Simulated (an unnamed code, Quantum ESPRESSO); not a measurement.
# The work function of Pb(111), 5 layers, one monolayer of O on fcc sites, level by level, part 2 of 6

Wanted: work functions and the surface dipole of Pb(111), 5 layers, one monolayer of O on fcc sites at several levels, with their cost.

Quantum ESPRESSO 7.5; plane-wave DFT, PBE, GBRV ultrasoft pseudopotentials; geometry and cross-check by the unnamed code with PAW datasets.

So far. Step 2 (Geometry from the unnamed code): The relaxation lowers the energy by 92 meV an atom. Held were the atoms numbered 1, 2 and 3; the forces quoted are those on the free ones.

### 3. Ground state

The two faces differ, so the slab has a dipole. tefield with eamp = 0 and dipfield cancel the false field of the periodic images; the ramp (emaxpos, eopreg) must lie in the vacuum. pw.x drops all symmetry for this, which costs k-points.

Level of this step: plane-wave DFT, PBE, GBRV ultrasoft pseudopotentials (Quantum ESPRESSO 7.5).

The input, scf.in:

```
&control
  prefix = 'scf'
  outdir = './out'
  pseudo_dir = './pseudo'
  calculation = 'scf'
  tprnfor = .true.
  tefield = .true.
  dipfield = .true.
/
&system
  ibrav = 0
  nat = 6
  ntyp = 2
  ecutwfc = 40
  ecutrho = 200
  occupations = 'smearing'
  smearing = 'mv'
  degauss = 0.02
  edir = 3
  emaxpos = 0.97
  eopreg = 0.04
  eamp = 0.0
/
&electrons
  conv_thr = 1e-07
  mixing_beta = 0.4
  electron_maxstep = 120
  mixing_mode = 'local-TF'
/
ATOMIC_SPECIES
  Pb  207.2000  pb_pbe_v1.uspp.F.UPF
  O   15.9990  o_pbe_v1.2.uspp.F.UPF
CELL_PARAMETERS angstrom
  3.50017856689006 0.00000000002887 0.00000000000000
  1.75008928342003 3.03124355672304 0.00000000000000
  0.00000000000000 0.00000000000000 30.43153533000000
ATOMIC_POSITIONS crystal
  Pb  0.666666666667 0.666666666667 0.272743386400
  Pb  0.000000000000 0.000000000000 0.366655303800
  Pb  0.333333333333 0.333333333333 0.460567221200
  Pb  0.666666666667 0.666666666667 0.554565962855
  Pb  -0.000000000000 0.000000000000 0.677072939179
  O   0.333333333333 0.333333333333 0.710047947973
K_POINTS automatic
  12 12 1 0 0 0
```

The run is started by

```console
> OMP_NUM_THREADS=1 mpirun -n 4 pw.x -nk 4 -in scf.in > scf.out
```

Output:

```text
Program PWSCF v.7.5 starts
[citation notice left out]

     Parallel version (MPI & OpenMP), running on       4 processor cores
     Number of MPI processes:                 4
     Threads/MPI process:                     1

     MPI processes distributed on     1 nodes
[...]
Current dimensions of program PWSCF are:
     Max number of different atomic species (ntypx) = 10
     Max number of k-points (npk) =  40000
     Max angular momentum in pseudopotentials (lmaxx) =  4
     Presently no symmetry can be used with electric field

     K-points division:     npool     =       4
     Subspace diagonalization in iterative solution of the eigenvalue problem:
     a serial algorithm will be used

     G-vector sticks info
     --------------------
     sticks:   dense  smooth     PW     G-vecs:    dense   smooth      PW
     Sum         595     475    163               103969    74349   13745

     Using Slab Decomposition

     bravais-lattice index     =            0
     lattice parameter (alat)  =       6.6144  a.u.
     unit-cell volume          =    2178.8709 (a.u.)^3
     number of atoms/cell      =            6
     number of atomic types    =            2
     number of electrons       =        76.00
     number of Kohn-Sham states=           46
     kinetic-energy cutoff     =      40.0000  Ry
     charge density cutoff     =     200.0000  Ry
     scf convergence threshold =      1.0E-07
     mixing beta               =       0.4000
     number of iterations used =            8  local-TF  mixing
     Exchange-correlation= SLA  PW   PBE  PBE
                           (   1   4   3   4   0   0   0)

     celldm(1)=   6.614379  celldm(2)=   0.000000  celldm(3)=   0.000000
     celldm(4)=   0.000000  celldm(5)=   0.000000  celldm(6)=   0.000000

     crystal axes: (cart. coord. in units of alat)
               a(1) = (   1.000000   0.000000   0.000000 )
               a(2) = (   0.500000   0.866025   0.000000 )
               a(3) = (   0.000000   0.000000   8.694281 )

     reciprocal axes: (cart. coord. in units 2 pi/alat)
               b(1) = (  1.000000 -0.577350  0.000000 )
               b(2) = ( -0.000000  1.154701  0.000000 )
               b(3) = (  0.000000  0.000000  0.115018 )

     PseudoPot. # 1 for Pb read from file:
     ./pseudo/pb_pbe_v1.uspp.F.UPF
     Pseudo is Ultrasoft + core correction, Zval = 14.0
     Generated by new atomic code, or converted to UPF format
     Using radial grid of  899 points,  6 beta functions with:
                l(1) =   0
                l(2) =   0
                l(3) =   1
                l(4) =   1
                l(5) =   2
                l(6) =   2
     Q(r) pseudized with  6 coefficients,  rinner =    1.000   1.000   1.000
                                                       1.000   1.000

     PseudoPot. # 2 for O  read from file:
     ./pseudo/o_pbe_v1.2.uspp.F.UPF
     Pseudo is Ultrasoft + core correction, Zval =  6.0
     Generated by new atomic code, or converted to UPF format
     Using radial grid of  737 points,  5 beta functions with:
                l(1) =   0
                l(2) =   0
                l(3) =   1
                l(4) =   1
                l(5) =   2
     Q(r) pseudized with  8 coefficients,  rinner =    0.900   0.900   0.900
                                                       0.900   0.900

     atomic species   valence    mass     pseudopotential
     Pb               14.00   207.20000     Pb( 1.00)
     O                 6.00    15.99900     O ( 1.00)

     No symmetry found

   Cartesian axes

     site n.     atom                  positions (alat units)
         1        Pb     tau(   1) = (   1.0000000   0.5773503   2.3713076  )
         2        Pb     tau(   2) = (   0.0000000   0.0000000   3.1878042  )
         3        Pb     tau(   3) = (   0.5000000   0.2886751   4.0043008  )
         4        Pb     tau(   4) = (   1.0000000   0.5773503   4.8215522  )
         5        Pb     tau(   5) = (   0.0000000   0.0000000   5.8866623  )
         6        O      tau(   6) = (   0.5000000   0.2886751   6.1733562  )

     number of k points=    74  Marzari-Vanderbilt smearing, width (Ry)=  0.0200
                       cart. coord. in units 2pi/alat
        k(    1) = (   0.0000000   0.0000000   0.0000000), wk =   0.0138889
        k(    2) = (  -0.0000000   0.0962250   0.0000000), wk =   0.0277778
        k(    3) = (  -0.0000000   0.1924501   0.0000000), wk =   0.0277778
        k(    4) = (  -0.0000000   0.2886751   0.0000000), wk =   0.0277778
        k(    5) = (  -0.0000000   0.3849002   0.0000000), wk =   0.0277778
        k(    6) = (  -0.0000000   0.4811252   0.0000000), wk =   0.0277778
        k(    7) = (   0.0000000  -0.5773503   0.0000000), wk =   0.0138889
        k(    8) = (   0.0833333  -0.0481125   0.0000000), wk =   0.0277778
        k(    9) = (   0.0833333   0.0481125   0.0000000), wk =   0.0277778
        k(   10) = (   0.0833333   0.1443376   0.0000000), wk =   0.0277778
[...]
k(   74) = (  -0.5000000  -0.2886751   0.0000000), wk =   0.0138889

     Dense  grid:   103969 G-vectors     FFT dimensions: (  30,  30, 270)

     Smooth grid:    74349 G-vectors     FFT dimensions: (  27,  27, 240)

     Check: negative core charge=   -0.000007

     Initial potential from superposition of free atoms

     starting charge      75.9882, renormalised to      76.0000

     negative rho (up, down):  8.742E-02 0.000E+00

     Adding external electric field

     Computed dipole along edir(3) :
        Dipole               -0.0130 Ry au,         -0.0330 Debye
        Dipole field         -0.0001 Ry au,

        Potential amp.        0.0083 Ry
        Total length         55.2070 bohr

     Starting wfcs are   49 randomized atomic wfcs

     Self-consistent Calculation

     iteration #  1     ecut=    40.00 Ry     beta= 0.40
     Davidson diagonalization with overlap
     ethr =  1.00E-02,  avg # of iterations =  2.4

     negative rho (up, down):  8.542E-02 0.000E+00

     Adding external electric field

     Computed dipole along edir(3) :
        Dipole               -0.0164 Ry au,         -0.0418 Debye
        Dipole field         -0.0001 Ry au,

        Potential amp.        0.0105 Ry
        Total length         55.2070 bohr

[...]
total energy              =    -853.03058049 Ry
     estimated scf accuracy    <       0.00005287 Ry

     iteration # 13     ecut=    40.00 Ry     beta= 0.40
[...]
negative rho (up, down):  9.015E-02 0.000E+00

[...]
Dipole               -0.2790 Ry au,         -0.7090 Debye
[...]
total energy              =    -853.03058672 Ry
     estimated scf accuracy    <       0.00001558 Ry

     iteration # 14     ecut=    40.00 Ry     beta= 0.40
[...]
negative rho (up, down):  8.971E-02 0.000E+00

[...]
Dipole               -0.2810 Ry au,         -0.7143 Debye
[...]
total energy              =    -853.03058535 Ry
     estimated scf accuracy    <       0.00000798 Ry

     iteration # 15     ecut=    40.00 Ry     beta= 0.40
[...]
negative rho (up, down):  8.965E-02 0.000E+00

[...]
Dipole               -0.2820 Ry au,         -0.7167 Debye
[...]
total energy              =    -853.03058762 Ry
     estimated scf accuracy    <       0.00000362 Ry

     iteration # 16     ecut=    40.00 Ry     beta= 0.40
[...]
negative rho (up, down):  8.972E-02 0.000E+00

[...]
Dipole               -0.2829 Ry au,         -0.7190 Debye
[...]
total energy              =    -853.03058698 Ry
     estimated scf accuracy    <       0.00000388 Ry

     iteration # 17     ecut=    40.00 Ry     beta= 0.40
[...]
negative rho (up, down):  8.982E-02 0.000E+00

[...]
Dipole               -0.2833 Ry au,         -0.7202 Debye
[...]
total energy              =    -853.03058657 Ry
     estimated scf accuracy    <       0.00000105 Ry

     iteration # 18     ecut=    40.00 Ry     beta= 0.40
[...]
negative rho (up, down):  8.980E-02 0.000E+00

[...]
Dipole               -0.2832 Ry au,         -0.7199 Debye
[...]
total energy              =    -853.03058702 Ry
     estimated scf accuracy    <       0.00000021 Ry

     iteration # 19     ecut=    40.00 Ry     beta= 0.40
[...]
negative rho (up, down):  8.972E-02 0.000E+00

[...]
Dipole               -0.2833 Ry au,         -0.7202 Debye
[...]
End of self-consistent calculation

          k = 0.0000 0.0000 0.0000 (  9415 PWs)   bands (ev):

   -15.4316 -14.2429 -14.2290 -14.2207 -14.2081 -14.2013 -14.2013 -14.1955
   -14.1955 -14.1785 -14.1785 -14.1643 -14.1643 -14.0763 -14.0763 -14.0601
   -14.0601 -14.0135 -14.0135 -13.9573 -13.9573 -13.8355 -13.8355 -13.6073
   -13.6073 -13.5614  -8.6578  -7.9768  -6.9509  -5.8448  -5.0125  -0.5981
     0.5182   0.5182   1.0915   1.4941   3.3854   5.0142   6.2417   7.1791
     8.1389   8.6291   8.6291   8.6763   9.1259   9.1259

          k =-0.0000 0.0962 0.0000 (  9379 PWs)   bands (ev):

   -15.4411 -14.2379 -14.2268 -14.2199 -14.2077 -14.1970 -14.1902 -14.1885
   -14.1805 -14.1764 -14.1627 -14.1616 -14.1492 -14.0861 -14.0806 -14.0638
   -14.0599 -14.0193 -14.0133 -13.9681 -13.9564 -13.8256 -13.8176 -13.6412
   -13.6094 -13.4807  -8.5392  -7.8603  -6.8407  -5.7483  -4.9807  -0.4791
     0.2581   0.4641   1.1597   1.6719   3.5393   5.1424   6.3388   7.2152
     7.3257   7.8448   8.1451   8.1880   8.6637   8.7567

          k =-0.0000 0.1925 0.0000 (  9361 PWs)   bands (ev):

   -15.4711 -14.2572 -14.2361 -14.2119 -14.2009 -14.1826 -14.1802 -14.1668
   -14.1629 -14.1420 -14.1378 -14.1209 -14.1108 -14.1045 -14.0818 -14.0703
   -14.0567 -14.0301 -14.0130 -13.9938 -13.9541 -13.7931 -13.7696 -13.6691
   -13.6136 -13.3193  -8.1839  -7.5120  -6.5134  -5.4669  -4.9059  -0.3245
    -0.0014   0.3162   1.3267   1.9912   3.8247   5.0781   5.3891   5.8389
     6.4712   6.7033   7.2651   7.2781   7.6508   7.9462

          k =-0.0000 0.2887 0.0000 (  9308 PWs)   bands (ev):

   -15.5189 -14.2900 -14.2573 -14.2237 -14.2033 -14.1839 -14.1806 -14.1548
   -14.1544 -14.1263 -14.1010 -14.0968 -14.0788 -14.0574 -14.0572 -14.0430
   -14.0303 -14.0267 -14.0101 -14.0078 -13.9509 -13.7664 -13.7116 -13.6655
   -13.6106 -13.0976  -7.5963  -6.9403  -5.9846  -5.0714  -4.8038  -0.6504
     0.1140   0.5089   1.4851   2.1876   2.9031   3.4591   4.2125   4.7134
     5.3417   6.0787   6.4204   6.8013   7.1455   7.2529

          k =-0.0000 0.3849 0.0000 (  9276 PWs)   bands (ev):

   -15.5717 -14.3213 -14.2790 -14.2392 -14.2239 -14.2120 -14.1880 -14.1712
   -14.1630 -14.1312 -14.1046 -14.0645 -14.0384 -14.0374 -14.0014 -13.9980
   -13.9941 -13.9856 -13.9813 -13.9752 -13.9443 -13.7772 -13.6808 -13.6211
   -13.5789 -12.8485  -6.7982  -6.1778  -5.3241  -4.9587  -4.4051  -0.8110
    -0.0882   0.7988   0.9502   1.5073   1.7040   2.4292   2.9129   3.8003
     4.8699   5.7421   5.7526   6.4982   6.7953   7.4856

          k =-0.0000 0.4811 0.0000 (  9298 PWs)   bands (ev):

   -15.6121 -14.3434 -14.2938 -14.2549 -14.2487 -14.2244 -14.1977 -14.1932
   -14.1723 -14.1523 -14.1101 -14.0389 -14.0315 -14.0072 -13.9749 -13.9719
   -13.9571 -13.9458 -13.9426 -13.9366 -13.9234 -13.7941 -13.6772 -13.5814
   -13.5356 -12.6425  -5.8674  -5.3524  -5.0995  -4.6336  -4.0577  -0.8055
    -0.4745  -0.2363   0.2035   0.4866   1.3528   1.6061   2.7445   3.9075
     4.6394   5.3285   5.3977   6.0830   6.7318   7.1253

[...]
the Fermi energy is     2.8412 ev

!    total energy              =    -853.03058705 Ry
     estimated scf accuracy    <       0.00000007 Ry
     smearing contrib. (-TS)   =      -0.00020602 Ry
     internal energy E=F+TS    =    -853.03038103 Ry

     The total energy is F=E-TS. E is the sum of the following terms:
     one-electron contribution =   -4366.55291460 Ry
     hartree contribution      =    2219.14897268 Ry
     xc contribution           =    -324.16337790 Ry
     ewald contribution        =    1618.53647575 Ry
     electric field correction =       0.00046305 Ry

     convergence has been achieved in  19 iterations

     negative rho (up, down):  8.972E-02 0.000E+00

     Forces acting on atoms (cartesian axes, Ry/au):

     atom    1 type  1   force =    -0.00000047   -0.00000209    0.00141007
     atom    2 type  1   force =    -0.00000247    0.00000172   -0.00899907
     atom    3 type  1   force =    -0.00000076   -0.00000175    0.00755081
     atom    4 type  1   force =     0.00000109    0.00000159   -0.00084483
     atom    5 type  1   force =     0.00000262    0.00000085    0.00189457
     atom    6 type  2   force =    -0.00000000   -0.00000032   -0.00101154

     Total force =     0.012055     Total SCF correction =     0.001690
     SCF correction compared to forces is large: reduce conv_thr to get better values

[...]
=------------------------------------------------------------------------------=
   JOB DONE.
=------------------------------------------------------------------------------=
[key lines of the parts left out:]
Dipole field         -0.0016 Ry au,
```

Numbers from this step:

- free energy: -11606.0724 eV
- Fermi energy: 2.841 eV
- dipole along the normal: -0.1499 e·Å

The run needed 19 iterations to bring the estimated error under 1e-07 Ry; the largest force on any atom, held or free, is 0.23 eV/Å.

### 4. Electrostatic potential

plot_num = 11 writes the bare and Hartree potential. It leaves out exchange and correlation, which fade slowly, so it flattens close to the surface.

The input, pot.in:

```
&inputpp
  prefix = 'scf'
  outdir = './out'
  filplot = 'pot.dat'
  plot_num = 11
/
```

The run is started by

```console
> OMP_NUM_THREADS=1 mpirun -n 4 pp.x -in pot.in > pot.out
```

Output:

```text
[banner, memory and clock lines left out]
Program POST-PROC v.7.5 starts

          URL

     ./out/scf.save/

     IMPORTANT: XC functional enforced from input :
     Exchange-correlation= PBE
                           (   1   4   3   4   0   0   0)
     Any further DFT definition will be discarded
     Please, verify this is what you really want

     Check: negative core charge=   -0.000007

     negative rho (up, down):  8.972E-02 0.000E+00

     Adding external electric field

     Computed dipole along edir(3) :
        Dipole               -0.2833 Ry au,         -0.7202 Debye
        Dipole field         -0.0016 Ry au,

        Potential amp.        0.1804 Ry
        Total length         55.2070 bohr

     Calling punch_plot, plot_num =  11

     Adding external electric field

     Computed dipole along edir(3) :
        Dipole               -0.2833 Ry au,         -0.7202 Debye
        Dipole field         -0.0016 Ry au,

        Potential amp.        0.1804 Ry
        Total length         55.2070 bohr

     Writing data to file  pot.dat
     Message from routine chdens:
     namelist plot not found or invalid, exiting
```

This step gave:

- work function of the upper face: 6.337 eV
- slope of the potential above: 5.92e-6 eV/Å
- upper vacuum line continued to the top atoms, over the Fermi level: 6.337 eV
- work function of the lower face: 3.780 eV
- slope of the potential below: -2.80e-4 eV/Å
- lower vacuum line continued to the bottom atoms, over the Fermi level: 3.778 eV

The potential energy, planar mean oscillates, so the rows of the table below give means over windows of 3.1 Å about each position, cut where the curve ends. Its maxima inside the range that stand out by 2 % of the span (Å: eV): 9.7: 1.22, 12.6: 1.12, 15.4: 1.22, 18.7: 2.91, 26.7: 6.34. Its minima: 8.3: -16.1, 11.2: -16.2, 14.0: -16.2, 16.9: -16.1, 20.6: -15.9.

Electrostatic potential energy of an electron, with the sawtooth; zero at the Fermi level. Table of potential energy, planar mean by z; means over each step:

z (Å), potential energy, planar mean (eV) and a bar from the least value:
```
     1.55        3.8 ########################
     4.65        3.7 ########################
     7.75       -5.3 ##
    10.85       -6.1 #
    13.95       -6.0 #
    17.05       -5.7 ##
    20.15       -6.4 
    23.25        4.9 ###########################
    26.35        6.3 ##############################
    29.45        6.1 #############################
```

Electrostatic potential energy in the ca plane at fractional y = 0.333, with atoms of Pb and O within 0.2 Å of it. With pseudopotentials it is smooth inside the atoms' cores, unlike the true potential.

Ten even steps from '0' (-55 eV) to '9' (6 eV), each cell a mean:
```
99888999877678999988767899999999999999999999
99989999876678999988767899999999999999999999
98888899887788999998777899999999999999999999
86445789988889999998888889999999999999999999
73001489999999999999998437999999999999999999
61000278999999999999996003999999999999999999
62000378999999999999997215999999999999999999
75213689998899999999888778999999999999999999
88767899988888999998888899999999999999999999
```
Columns run along c (16.0 Å, from fractional 0.43 to 0.96 of the cell; values clipped at the 3rd and 97th percentile), rows up along a (3.5 Å). Atoms in or near the plane, at fractional coordinates: Pb at (0.46, 0.33), O at (0.71, 0.33).

The vacuum is flat to 0.3 meV/Å, so its level is well defined. Inside the slab the curve depends on the local part of the pseudopotentials; only the vacuum level has a meaning of its own.

### 5. Planar and running averages

average.x takes the planar mean and smooths it over a window of one repeat.

The input, avg.in:

```
1
pot.dat
1.0
426
3
5.4006177394
```

The run is started by

```console
> OMP_NUM_THREADS=1 average.x < avg.in > avg.out
```

Output:

```text
[banner, memory and clock lines left out]
Program AVERAGE v.7.5 starts

          URL

     Reading header from file  pot.dat
     Reading data from file  pot.dat
     Output written to file avg.dat

[...]
```

Read from the output:

| Property | Result |
| --- | --- |
| average.x's running mean inside the slab, on the run's own zero | -3.762 eV |
| mean potential by an exact Fourier window inside the slab, on the run's own zero | -3.761 eV |

The potential energy (planar mean) oscillates, so the rows of the table below give means over windows of 3.07 Å about each position, cut where the curve ends. Its maxima inside the range that stand out by 2 % of the span (Å: eV): 9.7: 1.23, 12.6: 1.13, 15.4: 1.22, 18.7: 2.91, 29.4: 6.34. Its minima: 8.3: -16.1, 11.1: -16.2, 14.0: -16.2, 16.9: -16.1, 20.6: -15.9.

Electrostatic potential energy of an electron, with the sawtooth; zero at the Fermi level; window 2.8579 Å. Potential energy against z; means over each step:

| z (Å) | planar mean (eV) | running mean (eV) |
| --- | --- | --- |
| 1.53 | 3.81 | 3.98 |
| 4.60 | 3.74 | 3.62 |
| 7.67 | -5.28 | -4.01 |
| 10.74 | -6.17 | -6.57 |
| 13.81 | -6.09 | -6.59 |
| 16.88 | -5.87 | -5.68 |
| 19.95 | -5.80 | -4.96 |
| 23.02 | 4.01 | 2.73 |
| 26.09 | 6.34 | 6.34 |
| 29.16 | 6.06 | 5.86 |

Where the running mean is not flat inside, average.x's window, rounded to the grid, doesn't match the spacings there.

(Continued in part 3 of 6.)

[Logs are printed without paths, hosts, clocks, repeated set-up lines and the standing remarks that a program may print on its own settings, such as how far it seeks lower states.]

[Hosts, paths, dates, database ids (printed as entryN), source tags and the programs' standing remarks are cut or masked in the printed files.]

[Maps of the electrostatic potential energy from the unnamed code leave out the sawtooth potential of an applied field or a dipole correction, so their vacuum need not be flat; planar profiles and work functions include it.]
